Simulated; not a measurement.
### Cs2FeCu2: relaxing a made-up structure

The structure is trigonal, space group R-3m (No. 166). Conventional cell: a = 4.324 Å, b = 4.324 Å, c = 33.650 Å, α = 90.00°, β = 90.00°, γ = 120.00°. Nearest to Cs lie 1 Cu at 3.23 Å. Nearest to Cu lie 3 Fe at 2.50 Å and 3 Cu at 2.53 Å and 1 Cs at 3.23 Å. Nearest to Fe lie 6 Cu at 2.50 Å. Farther neighbours are not listed.

| Item | Value |
| --- | --- |
| method | DFT, PBE, plane-wave PAW, files of the set soft_1, scalar-relativistic, ferromagnetic start, cell and ions relaxed at zero pressure; PAW set soft_1 |
| program | unnamed code |
| settings | cutoff 420 eV, 8×8×8 k-mesh, Fermi-Dirac occupations, smearing width 0.05 eV, collinear spin, PAW set soft 1, starting moments 0 0 0.6 0.6 3 μB |
| cost | 1 run, 13 min in all on 4 threads of Intel Xeon Platinum 8375C at 2.90GHz (Ice Lake), shared host (the runs of this entry) |
| notes | The run is spin-polarised, with a total moment of 2.64 μB a cell (absolute 3.72). Spin-orbit coupling is left out, which can matter for elements this heavy. |
| space group, relaxed | R-3m |
| conventional cell | a = 4.324, b = 4.324, c = 33.650 Å; α = 90.0°, β = 90.0°, γ = 120.0° |
| volume per atom | 36.32 Å³ (guess 42.07) |
| total moment | 2.64 μB in the cell of 5 atoms |

Cs2FeCu2 relaxes to R-3m with a = 4.324, b = 4.324 and c = 33.650 Å. The guessed volume was 16 % too large.

**TlCuIF: relaxing a made-up structure**

The structure is tetragonal, space group P4/mmm (No. 123). Conventional cell: a = 5.387 Å, b = 5.387 Å, c = 4.939 Å, α = 90.00°, β = 90.00°, γ = 90.00°. Tl has 2 F at 2.47 Å nearest. I has 2 Cu at 2.47 Å nearest. Nearest to Cu lie 2 I at 2.47 Å. Nearest to F lie 2 Tl at 2.47 Å. Farther neighbours and most contacts between anions are not listed.

* method: DFT, PBE, plane-wave PAW, files of the set soft_1, scalar-relativistic, ferromagnetic start, cell and ions relaxed at zero pressure; PAW set soft_1
* program: unnamed code
* settings: cutoff 420 eV, 6×6×4 k-mesh, Fermi-Dirac occupations, smearing width 0.05 eV, collinear spin, PAW set soft 1, starting moments 0 0 0.6 0 μB
* cost: 1 run, 57 s in all on 4 threads of Intel Xeon Platinum 8375C at 2.90GHz (Ice Lake), shared host (the runs of this entry)
* notes: The program’s warnings: seeded moment not kept. Spin-orbit coupling is left out, which can matter for elements this heavy.
* space group, relaxed: P4/mmm
* conventional cell: a = 5.387, b = 5.387, c = 4.939 Å; α = 90.0°, β = 90.0°, γ = 90.0°
* volume per atom: 35.83 Å³ (guess 29.60)
* total moment: 0.00 μB in the cell of 4 atoms

TlCuIF relaxes to P4/mmm with a = 5.387, b = 5.387 and c = 4.939 Å. The guessed volume was 17 % too small.

[Hosts, paths, dates, database ids (printed as entryN), source tags and the programs' standing remarks are cut or masked in the printed files.]
